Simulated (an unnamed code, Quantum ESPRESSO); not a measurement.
# Quantum ESPRESSO and the unnamed code on the carriers of Mg2SO (invented, alpha-NaFeO2 type), part 4 of 6

Wanted: the same band-edge quantities of Mg2SO (invented, alpha-NaFeO2 type) from two programs at one cell.

Quantum ESPRESSO 7.5 and the unnamed code; DFT PBE, scalar-relativistic, plane waves, GBRV ultrasoft pseudopotentials (the session's first sound run).

So far, bulk modulus (GPa): step 6 (deformation potentials, Quantum ESPRESSO) 98.

### 7. Zone-centre phonons and dielectric response, Quantum ESPRESSO

Polar scattering is set by the two dielectric constants and the longitudinal optical modes, which linear response at the zone centre gives.

This step: DFT PBE, scalar-relativistic, plane waves, GBRV ultrasoft pseudopotentials (Quantum ESPRESSO 7.5).

ph.in

```
phonons
&inputph
   prefix = 'x'
   outdir = './tmp'
   fildyn = 'g.dyn'
   tr2_ph = 1.0d-16
   epsil = .true.
/
0.000000000 0.000000000 0.000000000
```

scf.in

```
&control
   calculation = 'scf'
   prefix = 'x'
   outdir = './tmp'
   pseudo_dir = './pseudo'
   tprnfor = .true.
   tstress = .true.
/
&system
   ibrav = 0
   nat = 4
   ntyp = 3
   ecutwfc = 45.0
   ecutrho = 270.0
   occupations = 'fixed'
   nbnd = 18
/
&electrons
   conv_thr = 1.0d-12
   mixing_beta = 0.7
   electron_maxstep = 100
/
ATOMIC_SPECIES
 O      15.9990  O.upf
 S      32.0600  S.upf
 Mg     24.3050  Mg.upf
CELL_PARAMETERS angstrom
     1.682589007    0.971443216    5.545207388
    -1.682589007    0.971443216    5.545207388
     0.000000000   -1.942886432    5.545207388
ATOMIC_POSITIONS crystal
 O      0.000000000   0.000000000   0.000000000
 S      0.500000000   0.500000000   0.500000000
 Mg     0.261461713   0.261461713   0.261461713
 Mg     0.738538287   0.738538287   0.738538287
K_POINTS automatic
 9 9 9 0 0 0
```

The run is started by

```console
> OMP_NUM_THREADS=1 mpirun -n 4 ph.x -nk 4 -in ph.in > ph.out
```

What it wrote:

```text
[banner, memory and clock lines left out]
Program PHONON v.7.5

     ./tmp/x.save/

     IMPORTANT: XC functional enforced from input :
     Exchange-correlation= PBE
                           (   1   4   3   4   0   0   0)
     Any further DFT definition will be discarded
     Please, verify this is what you really want

     G-vector sticks info

     Check: negative core charge=   -0.000002
     Reading collected, re-writing distributed wavefunctions in ./tmp/

     Number and degeneracy of irreps per q-point
       N         xq(1)         xq(2)         xq(3)   N irreps
       1   0.000000000   0.000000000   0.000000000       8
        1   2   1   1   1   2   2   2

     Calculation of q =    0.0000000   0.0000000   0.0000000

     phonons

     bravais-lattice index     =            0
     lattice parameter (alat)  =      11.1035  a.u.
     unit-cell volume          =     366.9958 (a.u.)^3
     number of atoms/cell      =            4
     number of atomic types    =            3
     kinetic-energy cut-off    =      45.0000  Ry
     charge density cut-off    =     270.0000  Ry
     convergence threshold     =      1.0E-16
     beta                      =       0.7000
     number of iterations used =            4
     Exchange-correlation= PBE
                           (   1   4   3   4   0   0   0)

     celldm(1)=   11.10351  celldm(2)=    0.00000  celldm(3)=    0.00000
     celldm(4)=    0.00000  celldm(5)=    0.00000  celldm(6)=    0.00000

     crystal axes: (cart. coord. in units of alat)
               a(1) = (  0.2864  0.1653  0.9437 )
               a(2) = ( -0.2864  0.1653  0.9437 )
               a(3) = (  0.0000 -0.3307  0.9437 )

     reciprocal axes: (cart. coord. in units 2 pi/alat)
               b(1) = (  1.7460  1.0081  0.3532 )
               b(2) = ( -1.7460  1.0081  0.3532 )
               b(3) = (  0.0000 -2.0161  0.3532 )

     Atoms inside the unit cell:

     Cartesian axes

     site n.  atom      mass           positions (alat units)
        1  O      15.9990   tau(    1) = (    0.00000    0.00000    0.00000  )
        2  S      32.0600   tau(    2) = (    0.00000    0.00000    1.41562  )
        3  Mg     24.3050   tau(    3) = (   -0.00000    0.00000    0.74026  )
        4  Mg     24.3050   tau(    4) = (   -0.00000   -0.00000    2.09098  )

     Computing dynamical matrix for
                    q = (   0.0000000   0.0000000   0.0000000 )

     13 Sym.Ops. (with q -> -q+G )

     G cutoff =  843.1882  (  27511 G-vectors)     FFT grid: ( 60, 60, 60)
     G cutoff =  562.1255  (  14985 G-vectors)  smooth grid: ( 48, 48, 48)
     number of k points=    85
                       cart. coord. in units 2pi/alat
        k(    1) = (   0.0000000   0.0000000   0.0000000), wk =   0.0027435
        k(    2) = (   0.0000000  -0.2240166   0.0392446), wk =   0.0164609
        k(    3) = (   0.0000000  -0.4480332   0.0784892), wk =   0.0164609
        k(    4) = (   0.0000000  -0.6720498   0.1177338), wk =   0.0164609
        k(    5) = (   0.0000000  -0.8960664   0.1569784), wk =   0.0164609
        k(    6) = (  -0.1940041  -0.1120083   0.0784892), wk =   0.0164609
        k(    7) = (  -0.1940041  -0.3360249   0.1177338), wk =   0.0329218
        k(    8) = (  -0.1940041  -0.5600415   0.1569784), wk =   0.0329218
        k(    9) = (  -0.1940041  -0.7840581   0.1962230), wk =   0.0329218
        k(   10) = (  -0.1940041   1.0080747  -0.1177338), wk =   0.0329218
        k(   11) = (  -0.1940041   0.7840581  -0.0784892), wk =   0.0329218
        k(   12) = (  -0.1940041   0.5600415  -0.0392446), wk =   0.0329218
        k(   13) = (  -0.1940041   0.3360249  -0.0000000), wk =   0.0164609
        k(   14) = (  -0.3880081  -0.2240166   0.1569784), wk =   0.0164609
        k(   15) = (  -0.3880081  -0.4480332   0.1962230), wk =   0.0329218
        k(   16) = (  -0.3880081  -0.6720498   0.2354676), wk =   0.0329218
[...]
k(   78) = (   0.0000000   1.5681162   0.0784892), wk =   0.0164609
        k(   79) = (   0.0000000   1.3440996   0.1177338), wk =   0.0164609
        k(   80) = (  -0.1940041  -0.1120083   0.4316905), wk =   0.0164609
        k(   81) = (  -0.1940041   1.6801245   0.1177338), wk =   0.0329218
        k(   82) = (  -0.1940041   1.4561079   0.1569784), wk =   0.0329218
        k(   83) = (   1.3580285   0.7840581  -0.1962230), wk =   0.0164609
        k(   84) = (   0.0000000  -0.0000000   0.4709351), wk =   0.0054870
        k(   85) = (   0.0000000   1.7921328   0.1569784), wk =   0.0164609

     PseudoPot. # 1 for O  read from file:
     ./pseudo/O.upf
     Pseudo is Ultrasoft + core correction, Zval =  6.0
     Using radial grid of  737 points,  5 beta functions with:
                l(1) =   0
                l(2) =   0
                l(3) =   1
                l(4) =   1
                l(5) =   2
     Q(r) pseudized with  8 coefficients,  rinner =    0.900   0.900   0.900
                                                       0.900   0.900

     PseudoPot. # 2 for S  read from file:
     ./pseudo/S.upf
     Pseudo is Ultrasoft + core correction, Zval =  6.0
     Using radial grid of  907 points,  6 beta functions with:
                l(1) =   0
                l(2) =   0
                l(3) =   1
                l(4) =   1
                l(5) =   2
                l(6) =   2
     Q(r) pseudized with  8 coefficients,  rinner =    1.300   1.300   1.300
                                                       1.300   1.300

     PseudoPot. # 3 for Mg read from file:
     ./pseudo/Mg.upf
     Pseudo is Ultrasoft, Zval = 10.0
     Using radial grid of  821 points,  7 beta functions with:
                l(1) =   0
                l(2) =   0
                l(3) =   0
                l(4) =   1
                l(5) =   1
                l(6) =   2
                l(7) =   2
     Q(r) pseudized with  8 coefficients,  rinner =    1.200   1.200   1.200
                                                       1.200   1.200

     Mode symmetry, D_3d (-3m)  point group:

     Electric field:
     Dielectric constant
     Born effective charges as d Force / d E

     Atomic displacements:
     There are    8 irreducible representations

     Representation     1      1 modes -  To be done

     Representation     2      2 modes -  To be done

     Representation     3      1 modes -  To be done

     Representation     4      1 modes -  To be done

     Representation     5      1 modes -  To be done

     Representation     6      2 modes -  To be done

     Representation     7      2 modes -  To be done

     Representation     8      2 modes -  To be done

     Alpha used in Ewald sum =   2.5000

     Electric Fields Calculation

[...]
Ez  (       -0.00000       -0.00000        2.24969 )
           atom    4  Mg    Mean Z*:        2.17297
      Ex  (        2.13461        0.00000        0.00000 )
      Ey  (        0.00000        2.13461       -0.00000 )
      Ez  (       -0.00000       -0.00000        2.24969 )

          Effective charges Sum: Mean:       -0.00727
             -0.00993        0.00000       -0.00000
              0.00000       -0.00993       -0.00000
             -0.00000        0.00000       -0.00194

          Effective charges (d Force / dE) in cartesian axis with asr applied:
           atom    1  O     Mean Z*:       -2.35031
      E*x (       -2.24988        0.00000       -0.00000 )
      E*y (       -0.00000       -2.24988        0.00000 )
      E*z (        0.00000        0.00000       -2.55118 )
           atom    2  S     Mean Z*:       -1.99926
      E*x (       -2.02431       -0.00000        0.00000 )
      E*y (       -0.00000       -2.02431       -0.00000 )
      E*z (       -0.00000        0.00000       -1.94916 )
           atom    3  Mg    Mean Z*:        2.17479
      E*x (        2.13709        0.00000       -0.00000 )
      E*y (       -0.00000        2.13709        0.00000 )
      E*z (       -0.00000       -0.00000        2.25017 )
           atom    4  Mg    Mean Z*:        2.17479
      E*x (        2.13709        0.00000        0.00000 )
      E*y (        0.00000        2.13709       -0.00000 )
      E*z (        0.00000       -0.00000        2.25017 )

     Representation #   1 mode #   1

     Self-consistent Calculation

      thresh= 1.000E-02 alpha_mix =  0.700 |ddv_scf|^2 =  1.609E-05

      thresh= 4.011E-04 alpha_mix =  0.700 |ddv_scf|^2 =  3.270E-06

      thresh= 1.808E-04 alpha_mix =  0.700 |ddv_scf|^2 =  1.042E-06

      thresh= 1.021E-04 alpha_mix =  0.700 |ddv_scf|^2 =  5.140E-08

      thresh= 2.267E-05 alpha_mix =  0.700 |ddv_scf|^2 =  1.102E-09

      thresh= 3.320E-06 alpha_mix =  0.700 |ddv_scf|^2 =  1.071E-11

      thresh= 3.272E-07 alpha_mix =  0.700 |ddv_scf|^2 =  7.890E-14

      thresh= 2.809E-08 alpha_mix =  0.700 |ddv_scf|^2 =  1.286E-14

[...]
End of self-consistent calculation

     Convergence has been achieved

     Representation #   2 modes #   2   3

     Self-consistent Calculation

[...]
End of self-consistent calculation

     Convergence has been achieved

     Representation #   3 mode #   4

     Self-consistent Calculation

[...]
End of self-consistent calculation

     Convergence has been achieved

     Representation #   4 mode #   5

     Self-consistent Calculation

[...]
End of self-consistent calculation

     Convergence has been achieved

     Representation #   5 mode #   6

     Self-consistent Calculation

[...]
End of self-consistent calculation

     Convergence has been achieved

     Representation #   6 modes #   7   8

     Self-consistent Calculation

[...]
End of self-consistent calculation

     Convergence has been achieved

     Representation #   7 modes #   9  10

     Self-consistent Calculation

[...]
thresh= 3.907E-09 alpha_mix =  0.700 |ddv_scf|^2 =  2.901E-17

     End of self-consistent calculation

     Convergence has been achieved

     Representation #   8 modes #  11  12

     Self-consistent Calculation

      thresh= 1.000E-02 alpha_mix =  0.700 |ddv_scf|^2 =  2.492E-07

      thresh= 4.992E-05 alpha_mix =  0.700 |ddv_scf|^2 =  1.490E-09

      thresh= 3.860E-06 alpha_mix =  0.700 |ddv_scf|^2 =  7.320E-12

      thresh= 2.706E-07 alpha_mix =  0.700 |ddv_scf|^2 =  6.940E-13

      thresh= 8.331E-08 alpha_mix =  0.700 |ddv_scf|^2 =  9.979E-15

      thresh= 9.990E-09 alpha_mix =  0.700 |ddv_scf|^2 =  1.878E-16

      thresh= 1.370E-09 alpha_mix =  0.700 |ddv_scf|^2 =  6.104E-18

     End of self-consistent calculation

     Convergence has been achieved

     Number of q in the star =    1
     List of q in the star:
          1   0.000000000   0.000000000   0.000000000

          Dielectric constant in cartesian axis

          (       4.779146747       0.000000000      -0.000000000 )
          (       0.000000000       4.779146748      -0.000000000 )
          (      -0.000000000      -0.000000000       4.601549089 )

          Effective charges (d Force / dE) in cartesian axis without acoustic sum rule applied (asr)

           atom    1  O     Mean Z*:       -2.35213
      Ex  (       -2.25236        0.00000       -0.00000 )
      Ey  (        0.00000       -2.25236        0.00000 )
      Ez  (       -0.00000       -0.00000       -2.55166 )
           atom    2  S     Mean Z*:       -2.00108
      Ex  (       -2.02680        0.00000       -0.00000 )
      Ey  (        0.00000       -2.02680       -0.00000 )
      Ez  (       -0.00000        0.00000       -1.94965 )
           atom    3  Mg    Mean Z*:        2.17297
      Ex  (        2.13461        0.00000       -0.00000 )
      Ey  (       -0.00000        2.13461        0.00000 )
      Ez  (       -0.00000       -0.00000        2.24969 )
           atom    4  Mg    Mean Z*:        2.17297
      Ex  (        2.13461        0.00000        0.00000 )
      Ey  (        0.00000        2.13461       -0.00000 )
      Ez  (       -0.00000       -0.00000        2.24969 )

          Effective charges Sum: Mean:       -0.00727
             -0.00993        0.00000       -0.00000
              0.00000       -0.00993       -0.00000
             -0.00000        0.00000       -0.00194

          Effective charges (d Force / dE) in cartesian axis with asr applied:
           atom    1  O     Mean Z*:       -2.35031
      E*x (       -2.24988        0.00000       -0.00000 )
      E*y (       -0.00000       -2.24988        0.00000 )
      E*z (        0.00000        0.00000       -2.55118 )
           atom    2  S     Mean Z*:       -1.99926
      E*x (       -2.02431       -0.00000        0.00000 )
      E*y (       -0.00000       -2.02431       -0.00000 )
      E*z (       -0.00000        0.00000       -1.94916 )
           atom    3  Mg    Mean Z*:        2.17479
      E*x (        2.13709        0.00000       -0.00000 )
      E*y (       -0.00000        2.13709        0.00000 )
      E*z (       -0.00000       -0.00000        2.25017 )
           atom    4  Mg    Mean Z*:        2.17479
      E*x (        2.13709        0.00000        0.00000 )
      E*y (        0.00000        2.13709       -0.00000 )
      E*z (        0.00000       -0.00000        2.25017 )

     Diagonalizing the dynamical matrix

     q = (    0.000000000   0.000000000   0.000000000 )

 **************************************************************************
     freq (    1) =      -0.243137 [THz] =      -8.110189 [cm-1]
     freq (    2) =      -0.243137 [THz] =      -8.110189 [cm-1]
     freq (    3) =      -0.156455 [THz] =      -5.218787 [cm-1]
     freq (    4) =       4.962569 [THz] =     165.533472 [cm-1]
     freq (    5) =       4.962569 [THz] =     165.533472 [cm-1]
     freq (    6) =       6.204460 [THz] =     206.958496 [cm-1]
     freq (    7) =       6.204460 [THz] =     206.958496 [cm-1]
     freq (    8) =       7.939138 [THz] =     264.821124 [cm-1]
     freq (    9) =       7.939138 [THz] =     264.821124 [cm-1]
     freq (   10) =       8.183802 [THz] =     272.982251 [cm-1]
     freq (   11) =      11.663780 [THz] =     389.061809 [cm-1]
     freq (   12) =      12.679531 [THz] =     422.943621 [cm-1]
 **************************************************************************

     Mode symmetry, D_3d (-3m)  point group:

     freq (   1-   2) =         -8.1  [cm-1]   --> E_u  L_3'       I
     freq (   3-   3) =         -5.2  [cm-1]   --> A_2u L_2'       I
     freq (   4-   5) =        165.5  [cm-1]   --> E_u  L_3'       I
     freq (   6-   7) =        207.0  [cm-1]   --> E_g  L_3        R
     freq (   8-   9) =        264.8  [cm-1]   --> E_u  L_3'       I
     freq (  10-  10) =        273.0  [cm-1]   --> A_2u L_2'       I
     freq (  11-  11) =        389.1  [cm-1]   --> A_2u L_2'       I
     freq (  12-  12) =        422.9  [cm-1]   --> A_1g L_1        R
```

ε∞:

```
4.78 0.00 0.00
0.00 4.78 0.00
0.00 0.00 4.60
```

Born charge (rows field, columns displacement), before the sum rule (e), principal values of the symmetric part by kind of site:

| atom | atoms with these values | low | middle | high | mean |
| --- | --- | --- | --- | --- | --- |
| O1 | 1 | -2.55 | -2.25 | -2.25 | -2.35 |
| S2 | 1 | -2.03 | -2.03 | -1.95 | -2.00 |
| Mg3 | 2 | 2.13 | 2.13 | 2.25 | 2.17 |

In full for O1:

```
-2.25  0.00  0.00
 0.00 -2.25  0.00
 0.00  0.00 -2.55
```

Normalised displacements of the dynamical-matrix file; no sum rule. The modes at Γ (shares of kinetic energy by element, %) (negative means imaginary):

| mode | frequency (cm⁻¹) | symmetry | O % | S % | Mg % |
| --- | --- | --- | --- | --- | --- |
| 1 | -8.1 | E_u L_3' I | 17 | 33 | 50 |
| 2 | -8.1 | E_u L_3' I | 17 | 33 | 50 |
| 3 | -5.2 | A_2u L_2' I | 17 | 33 | 50 |
| 4 | 165.5 | E_u L_3' I | 83 | 6 | 11 |
| 5 | 165.5 | E_u L_3' I | 83 | 6 | 11 |
| 6 | 207.0 | E_g L_3 R | 0 | 0 | 100 |
| 7 | 207.0 | E_g L_3 R | 0 | 0 | 100 |
| 8 | 264.8 | E_u L_3' I | 0 | 61 | 39 |
| 9 | 264.8 | E_u L_3' I | 0 | 61 | 39 |
| 10 | 273.0 | A_2u L_2' I | 28 | 23 | 49 |
| 11 | 389.1 | A_2u L_2' I | 55 | 43 | 1 |
| 12 | 422.9 | A_1g L_1 R | 0 | 0 | 100 |

Displacements in mode 5 (165.5 cm⁻¹), the largest set to 1:
```
O1   0.00  1.00  0.00
S2   0.00 -0.19  0.00
Mg3  0.00 -0.20  0.00
Mg4  0.00 -0.20  0.00
```

Displacements in mode 12 (422.9 cm⁻¹), the largest set to 1:
```
O1   0.00  0.00  0.00
S2   0.00  0.00  0.00
Mg3  0.00  0.00 -1.00
Mg4  0.00  0.00  1.00
```

The three lowest modes stand at up to 8 cm⁻¹ in size, where pure translations would give zero.

(Continued in part 5 of 6.)

[Launcher and loader lines and one remark on files are left out of these logs.]

[Logs are printed without paths, hosts, clocks, repeated set-up lines and the standing remarks that a program may print on its own settings, such as how far it seeks lower states.]

[Hosts, paths, dates, database ids (printed as entryN), source tags and the programs' standing remarks are cut or masked in the printed files.]
